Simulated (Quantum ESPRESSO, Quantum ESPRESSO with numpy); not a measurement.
# Strain and the band edges of CsCuCl2 (invented, started as alpha-NaFeO2), part 2 of 2

Aim: how do the band edges of CsCuCl2 (invented, started as alpha-NaFeO2) move and split under small strains? The cell was relaxed beforehand at this level; its volume lies 4.0 % under that of the starting entry.

Quantum ESPRESSO 7.5; DFT PBE, scalar-relativistic, plane waves, GBRV ultrasoft pseudopotentials.

So far. Step 2 (Ground state): At this level the gap is 1.26 eV on the k-mesh of the self-consistent run, which can miss the band edges. Step 3 (Curvature at the band edges): The refined gap is 1.262 eV, within a few meV of the value on the ground-state mesh. Spin–orbit coupling is left out, and with these heavy atoms it can move the edges and change the masses.

### 9. Strained cell: along z, +1 %

bands.in

```
 &control
  verbosity = 'high'
    calculation='bands',
    prefix='x',
    outdir='./tmp',
    pseudo_dir='./pseudo',
 /
 &system
  nbnd = 29
    ibrav=0,
    nat=4,
    ntyp=3,
    ecutwfc=45.0,
    ecutrho=270.0,
    occupations='fixed',
 /
 &electrons
  diago_full_acc = .true.
  diago_thr_init = 1.0d-9
    conv_thr=1.0d-10,
    mixing_beta=0.7,
    electron_maxstep=100,
 /
 ATOMIC_SPECIES
 Cs    132.9055  Cs.upf
 Cu     63.5460  Cu.upf
 Cl     35.4500  Cl.upf
CELL_PARAMETERS angstrom
     2.064596503    1.191995347    7.307309971
    -2.064596503    1.191995347    7.307309971
     0.000000000   -2.383990694    7.307309971
ATOMIC_POSITIONS crystal
 Cs     0.000000000   0.000000000   0.000000000
 Cu     0.500000000   0.500000000   0.500000000
 Cl     0.223867282   0.223867282   0.223867282
 Cl     0.776132718   0.776132718   0.776132718
K_POINTS crystal
 2
   0.000000000  0.000000000  0.000000000 1
   0.500000000  0.500000000  0.500000000 1
```

On the command line:

```sh
$ OMP_NUM_THREADS=1 mpirun -n 4 pw.x -nk 4 -in bands.in > bands.out
```

The log of the run:

```text
[banner, memory and clock lines left out]
Program PWSCF v.7.5

     Atomic positions and unit cell read from directory:
     ./tmp/x.save/

     Message from routine setup:
     using ibrav=0 with symmetry is DISCOURAGED, use correct ibrav instead

     Message from routine divide_et_impera:
     suboptimal parallelization: some nodes have no k-points

     G-vector sticks info

     bravais-lattice index     =            0
     lattice parameter (alat)  =      14.5251  a.u.
     unit-cell volume          =     728.1404 (a.u.)^3
     number of atoms/cell      =            4
[...]
-103.8780 -61.3825 -61.3104 -61.3104 -15.8751  -9.1473  -8.7328  -2.5086
    -2.2050  -2.2050   1.6914   2.6740   2.6740   3.4731   3.4731   3.8128
     5.6645   5.6645   5.7403   6.3317   6.3317   7.5951   9.2298  10.3427
    11.0858  11.0858  13.0460  13.0460  13.1178

          k = 0.0000 0.0000 0.5259 (  3666 PWs)   bands (ev):

  -103.8779 -61.3824 -61.3103 -61.3103 -15.8747  -9.2282  -8.6381  -2.5575
    -2.2060  -2.2060   2.0324   2.7331   2.7331   3.2678   3.3920   3.3920
     5.6685   5.6685   5.7418   6.3730   6.3730   8.6437   8.7033   9.7660
    11.1723  11.1723  11.9644  11.9644  14.1096

     XML data file, pseudopotentials, collected wavefunctions
```

Elapsed: 5.5 s, on 4 MPI ranks of Arm Neoverse V1, shared host; peak memory 0.21 GiB; 22 s of CPU time.

From the highest filled level of the list; bands 1 to 21 are filled. Levels at the listed points:

```
 k1   k2   k3  band 19 (eV)  band 20 (eV)  band 21 (eV)  band 22 (eV)  band 23 (eV)  band 24 (eV)
  0    0    0       -0.6327       -0.0413       -0.0413         1.222         2.857          3.97
0.5  0.5  0.5       -0.6312             0             0         2.271          2.33         3.393
```

### 10. Ground state of the strained cell: along z, -1 %

The same strain reversed: the difference of the two runs gives the linear term.

The cell differs from the one that the last finished run ended in (a 7.686 → 7.549 Å, b 7.686 → 7.549 Å, c 7.686 → 7.549 Å, α 31.2 → 31.7°, β 31.2 → 31.7°, γ 31.2 → 31.7°).

relax.in

```
 &control
    calculation='relax',
    prefix='x',
    outdir='./tmp',
    pseudo_dir='./pseudo',
    tprnfor=.true.,
    tstress=.true.,
    forc_conv_thr=1.5d-04,
    etot_conv_thr=1.0d-06,
    nstep=40,
 /
 &system
    ibrav=0,
    nat=4,
    ntyp=3,
    ecutwfc=45.0,
    ecutrho=270.0,
    occupations='fixed',
    nbnd=23,
 /
 &electrons
    conv_thr=1.0d-10,
    mixing_beta=0.7,
    electron_maxstep=100,
 /
 &ions
 /
ATOMIC_SPECIES
 Cs    132.9055  Cs.upf
 Cu     63.5460  Cu.upf
 Cl     35.4500  Cl.upf
CELL_PARAMETERS angstrom
     2.064596503    1.191995347    7.162610763
    -2.064596503    1.191995347    7.162610763
     0.000000000   -2.383990694    7.162610763
ATOMIC_POSITIONS crystal
 Cs     0.000000000   0.000000000   0.000000000
 Cu     0.500000000   0.500000000   0.500000000
 Cl     0.223806600   0.223806600   0.223806600
 Cl     0.776193400   0.776193400   0.776193400
K_POINTS automatic
 6 6 6 0 0 0
```

On the command line:

```sh
$ OMP_NUM_THREADS=1 mpirun -n 4 pw.x -nk 4 -in relax.in > relax.out
```

The log of the run:

```text
[banner, memory and clock lines left out]
Program PWSCF v.7.5

     Message from routine setup:
     using ibrav=0 with symmetry is DISCOURAGED, use correct ibrav instead

     G-vector sticks info

     bravais-lattice index     =            0
     lattice parameter (alat)  =      14.2654  a.u.
     unit-cell volume          =     713.7218 (a.u.)^3
     number of atoms/cell      =            4
     number of atomic types    =            3
     number of electrons       =        42.00
[...]
bfgs converged in   5 scf cycles and   4 bfgs steps
     (criteria: energy <  1.0E-06 Ry, force <  1.5E-04 Ry/Bohr)

     End of BFGS Geometry Optimization

     Final energy             =    -533.7102408374 Ry

     File ./tmp/x.bfgs deleted, as requested
Begin final coordinates

ATOMIC_POSITIONS (crystal)
[...]
Cl               0.2237383875        0.2237383875        0.2237383875
Cl               0.7762616125        0.7762616125        0.7762616125
End final coordinates

     XML data file, charge density, pseudopotentials, collected wavefunctions
[key lines of the parts left out:]
!    total energy              =    -533.71024084 Ry
convergence has been achieved in   7 iterations
```

Run time: 3.1 min. Hardware: 4 MPI ranks; peak memory 0.21 GiB; 12 min of CPU time.

No atom moved by 0.005 Å in the relaxation.

### 11. Strained cell: along z, -1 %

bands.in: that of step 9 with these lines changed.

```diff
@@ -28,5 +28,5 @@
 CELL_PARAMETERS angstrom
-     2.064596503    1.191995347    7.307309971
-    -2.064596503    1.191995347    7.307309971
-     0.000000000   -2.383990694    7.307309971
+     2.064596503    1.191995347    7.162610763
+    -2.064596503    1.191995347    7.162610763
+     0.000000000   -2.383990694    7.162610763
 ATOMIC_POSITIONS crystal
@@ -34,4 +34,4 @@
  Cu     0.500000000   0.500000000   0.500000000
- Cl     0.223867282   0.223867282   0.223867282
- Cl     0.776132718   0.776132718   0.776132718
+ Cl     0.223738388   0.223738388   0.223738388
+ Cl     0.776261612   0.776261612   0.776261612
 K_POINTS crystal
```

On the command line:

```sh
$ OMP_NUM_THREADS=1 mpirun -n 4 pw.x -nk 4 -in bands.in > bands.out
```

The log of the run:

```text
[banner, memory and clock lines left out]
Program PWSCF v.7.5

     Atomic positions and unit cell read from directory:
     ./tmp/x.save/

     Message from routine setup:
     using ibrav=0 with symmetry is DISCOURAGED, use correct ibrav instead

     Message from routine divide_et_impera:
     suboptimal parallelization: some nodes have no k-points

     G-vector sticks info

     bravais-lattice index     =            0
     lattice parameter (alat)  =      14.2654  a.u.
     unit-cell volume          =     713.7218 (a.u.)^3
     number of atoms/cell      =            4
[...]
-103.7421 -61.2501 -61.1715 -61.1715 -15.5780  -9.0198  -8.5714  -2.2200
    -1.9099  -1.9099   1.8452   2.7682   2.7682   3.6245   3.6245   4.0252
     5.7975   5.7975   5.8815   6.4980   6.4980   7.8444   9.5378  10.5225
    11.3483  11.3483  13.1679  13.1679  13.3529

          k = 0.0000 0.0000 0.5270 (  3634 PWs)   bands (ev):

  -103.7421 -61.2500 -61.1715 -61.1715 -15.5773  -9.1107  -8.4651  -2.2726
    -1.9114  -1.9114   2.2006   2.8360   2.8360   3.4559   3.5319   3.5319
     5.8025   5.8025   5.8830   6.5446   6.5446   8.8782   9.0227   9.9555
    11.4572  11.4572  12.0778  12.0778  14.4081

     XML data file, pseudopotentials, collected wavefunctions
```

Wall time 5.9 s (4 MPI ranks); peak memory 0.21 GiB.

From the highest filled level of the list; bands 1 to 21 are filled. Levels at the listed points:

```
 k1   k2   k3  band 19 (eV)  band 20 (eV)  band 21 (eV)  band 22 (eV)  band 23 (eV)  band 24 (eV)
  0    0    0       -0.6631       -0.0466       -0.0466           1.3         2.993         3.978
0.5  0.5  0.5       -0.6616             0             0         2.334         2.478         3.411
```

### 12. Deformation potentials

Levels of different cells share no zero. Differences between bands need none; single edges are taken against the potential at the nuclei and a deep semicore band.

This step: DFT PBE, scalar-relativistic, plane waves, GBRV ultrasoft pseudopotentials (Quantum ESPRESSO with numpy post-processing).

Numbers from this step:

- modulus for uniform scaling (Voigt): 28 GPa
- conduction volume potential: -4.057 eV, from the deepest semicore band
- valence volume potential: -1.393 eV, from the deepest semicore band
- bulk modulus: 27.1 GPa
- volume deformation potential of the gap: -2.664 eV, dE_gap/dlnV
- pressure coefficient of the gap: 88.5 meV/GPa

Central differences at +-0.01; hydro per unit volume strain; mean over a degenerate set; potential at the nuclei: smooth potential under a Gaussian of 0.2 Å, mean over atoms; neither reference gives absolute potentials. Deformation, by row:

```
strain        band  point  kx (Å⁻¹)  ky (Å⁻¹)  kz (Å⁻¹)  dE/d(strain), from the electrostatic potential at the nuclei (eV)  the same from the deepest semicore band (eV)  lowest branch less the mean (eV)  highest branch less the mean (eV)
 hydro  conduction      Γ         0         0         0                                                             -3.673                                        -4.057                                 -                                  -
 hydro     valence      T         0         0    -0.434                                                             -1.009                                        -1.393                                 0                                  0
    zz  conduction      Γ         0         0         0                                                              -2.66                                         -5.67                                 -                                  -
    zz     valence      T         0         0    -0.434                                                              1.224                                        -1.786                                 0                                  0
```

One per cent more volume, by uniform scaling, moves the gap of 1.26 eV by -27 meV.

### 13. Ground state of the strained cell: along x, +1 %

A run of this session that gave no result, listed at the end.

This step: DFT PBE, scalar-relativistic, plane waves, GBRV ultrasoft pseudopotentials (Quantum ESPRESSO 7.5).

The cell differs from the one that the last finished run ended in (a 7.549 → 7.623 Å, b 7.549 → 7.623 Å, c 7.549 → 7.618 Å, α 31.7 → 31.5°, β 31.7 → 31.5°).

relax.in: that of step 10 with these lines changed.

```diff
@@ -32,5 +32,5 @@
 CELL_PARAMETERS angstrom
-     2.064596503    1.191995347    7.162610763
-    -2.064596503    1.191995347    7.162610763
-     0.000000000   -2.383990694    7.162610763
+     2.085242468    1.191995347    7.234960367
+    -2.085242468    1.191995347    7.234960367
+     0.000000000   -2.383990694    7.234960367
 ATOMIC_POSITIONS crystal
```

On the command line:

```sh
$ OMP_NUM_THREADS=1 mpirun -n 4 pw.x -nk 4 -in relax.in > relax.out
```

The log of the run:

```text
[banner, memory and clock lines left out]
Program PWSCF v.7.5

     Message from routine setup:
     using ibrav=0 with symmetry is DISCOURAGED, use correct ibrav instead

     G-vector sticks info

     bravais-lattice index     =            0
     lattice parameter (alat)  =      14.4058  a.u.
     unit-cell volume          =     728.1404 (a.u.)^3
     number of atoms/cell      =            4
     number of atomic types    =            3
     number of electrons       =        42.00
     number of Kohn-Sham states=           23
     kinetic-energy cutoff     =      45.0000  Ry
     charge density cutoff     =     270.0000  Ry
     scf convergence threshold =      1.0E-10
     mixing beta               =       0.7000
     number of iterations used =            8  plain     mixing
     energy convergence thresh.=      1.0E-06
     force convergence thresh. =      1.5E-04
     Exchange-correlation=  SLA  PW   PBX  PBC
                           (   1   4   3   4   0   0   0)
     nstep                     =           40

     celldm(1)=  14.405830  celldm(2)=   0.000000  celldm(3)=   0.000000
     celldm(4)=   0.000000  celldm(5)=   0.000000  celldm(6)=   0.000000

     crystal axes: (cart. coord. in units of alat)
               a(1) = (   0.273538   0.156363   0.949067 )
               a(2) = (  -0.273538   0.156363   0.949067 )
               a(3) = (   0.000000  -0.312727   0.949067 )

     reciprocal axes: (cart. coord. in units 2 pi/alat)
               b(1) = (  1.827902  1.065893  0.351222 )
               b(2) = ( -1.827902  1.065893  0.351222 )
               b(3) = (  0.000000 -2.131786  0.351222 )

     PseudoPot. # 1 for Cs read from file:
     ./pseudo/Cs.upf
     Pseudo is Ultrasoft + core correction, Zval =  9.0
     Using radial grid of  905 points,  6 beta functions with:
                l(1) =   0
                l(2) =   0
                l(3) =   1
[...]
Q(r) pseudized with  6 coefficients,  rinner =    1.500   1.500   1.500
                                                       1.500   1.500

     PseudoPot. # 2 for Cu read from file:
     ./pseudo/Cu.upf
     Pseudo is Ultrasoft + core correction, Zval = 19.0
     Using radial grid of  867 points,  6 beta functions with:
[...]
Q(r) pseudized with  8 coefficients,  rinner =    1.150   1.150   1.150
                                                       1.150   1.150

     PseudoPot. # 3 for Cl read from file:
     ./pseudo/Cl.upf
     Pseudo is Ultrasoft + core correction, Zval =  7.0
     Using radial grid of  909 points,  6 beta functions with:
[...]
l(5) =   2
                l(6) =   2
     Q(r) pseudized with  8 coefficients,  rinner =    1.300   1.300   1.300
                                                       1.300   1.300

[...]
k = 1.2186 1.0659-0.1756 (  3710 PWs)   bands (ev):

[...]
k = 0.0000-1.4212-0.2927 (  3709 PWs)   bands (ev):

[...]
k = 0.0000-1.7765-0.2341 (  3715 PWs)   bands (ev):

[...]
5.6321   5.6888   5.7440   6.1785   6.2682   8.7477   9.2539

          k = 0.0000 0.0000-0.5268 (  3712 PWs)   bands (ev):

  -103.9219 -61.4294 -61.3529 -61.3519 -15.8193  -9.2442  -8.6411  -2.5073
    -2.1811  -2.1667   2.0360   2.6900   2.6973   3.2629   3.3543   3.3656
     5.6247   5.6274   5.6990   6.3290   6.3395   8.5929   8.7711

     highest occupied, lowest unoccupied level (ev):     6.3395    7.5767

!    total energy              =    -533.71044871 Ry
[...]
The total energy is the sum of the following terms:
     one-electron contribution =    -479.70525153 Ry
     hartree contribution      =     256.83294970 Ry
     xc contribution           =     -88.12020584 Ry
     ewald contribution        =    -222.71794104 Ry

     convergence has been achieved in   8 iterations

[...]
Forces acting on atoms (cartesian axes, Ry/au):

[...]
atom    3 type  3   force =     0.00000000    0.00140065   -0.00011382
     atom    4 type  3   force =    -0.00000000   -0.00140065    0.00011382

     Total force =     0.001987     Total SCF correction =     0.000001

     Computing stress (Cartesian axis) and pressure

[...]
total   stress  (Ry/bohr**3)                   (kbar)     P=       -2.33
[...]
0.00000000  -0.00001510   0.00000374            0.00       -2.22        0.55
   0.00000000   0.00000374  -0.00001454            0.00        0.55       -2.14

     Energy error            =      4.5E-06 Ry
     Gradient error          =      1.4E-03 Ry/Bohr

     number of scf cycles    =   3
     number of bfgs steps    =   2

     energy             old  =    -533.7104442241 Ry
     energy             new  =    -533.7104487058 Ry

     CASE: energy            _new < energy            _old

     new trust radius        =       0.0023765313 bohr
     new conv_thr            =            4.5E-12 Ry

ATOMIC_POSITIONS (crystal)
[...]
Cl               0.2241918975        0.2241918975        0.2229984330
Cl               0.7758081025        0.7758081025        0.7770015670

     Writing config-only to output data dir ./tmp/x.save/ :
     XML data file
     NEW-OLD atomic charge density approx. for the potential

[...]
per-process dynamical memory:    99.5 Mb

     Self-consistent Calculation

[...]
Threshold (ethr) on eigenvalues was too large:
     Diagonalizing with lowered threshold

[...]
negative rho (up, down):  2.935E-02 0.000E+00

     total energy              =    -533.71045532 Ry
     estimated scf accuracy    <          1.9E-09 Ry

     iteration #  4     ecut=    45.00 Ry     beta= 0.70
     Davidson diagonalization with overlap
     ethr =  4.53E-12,  avg # of iterations =  4.4

     negative rho (up, down):  2.935E-02 0.000E+00

     total energy              =    -533.71045532 Ry
     estimated scf accuracy    <          3.2E-09 Ry

     iteration #  5     ecut=    45.00 Ry     beta= 0.70
     Davidson diagonalization with overlap
     ethr =  4.53E-12,  avg # of iterations =  4.0
```

Run time: 5.3 min. Hardware: 4 MPI ranks; peak memory 0.21 GiB.

The run was cut off at the time limit before the relaxation met all its tests.

### 14. Outcome

```yaml
modulus_for_uniform_scaling_voigt: 28 GPa
conduction_volume_potential: -4.057 eV, from the deepest semicore band
valence_volume_potential: -1.393 eV, from the deepest semicore band
bulk_modulus: 27.1 GPa
volume_deformation_potential_of_the_gap: -2.664 eV, dE_gap/dlnV
pressure_coefficient_of_the_gap: 88.5 meV/GPa
```

**Reading.** The gap changes by -2.66 eV per unit of uniform volume strain, and by 88 meV per GPa of hydrostatic pressure. Uniform shrinking of the cell opens the gap. Pressure strains the axes unevenly, so the pressure coefficient follows from the strain along each axis and is not the volume potential over the bulk modulus. Differences between bands need no reference. Shifts of a single edge depend on the reference, and neither one used here is absolute. Spin–orbit coupling is left out, which can shift and split bands of the heavier elements. The structure was built on a prototype and is not known to exist; its stability against other structures was not tested. Below cubic symmetry pressure strains the axes unequally, so the pressure coefficient is built from the potentials along the axes and differs from −a/B.

[Launcher and loader lines and one remark on files are left out of these logs.]

[Logs are printed without paths, hosts, clocks, repeated set-up lines and the standing remarks that a program may print on its own settings, such as how far it seeks lower states.]

[Hosts, paths, dates, database ids (printed as entryN), source tags and the programs' standing remarks are cut or masked in the printed files.]
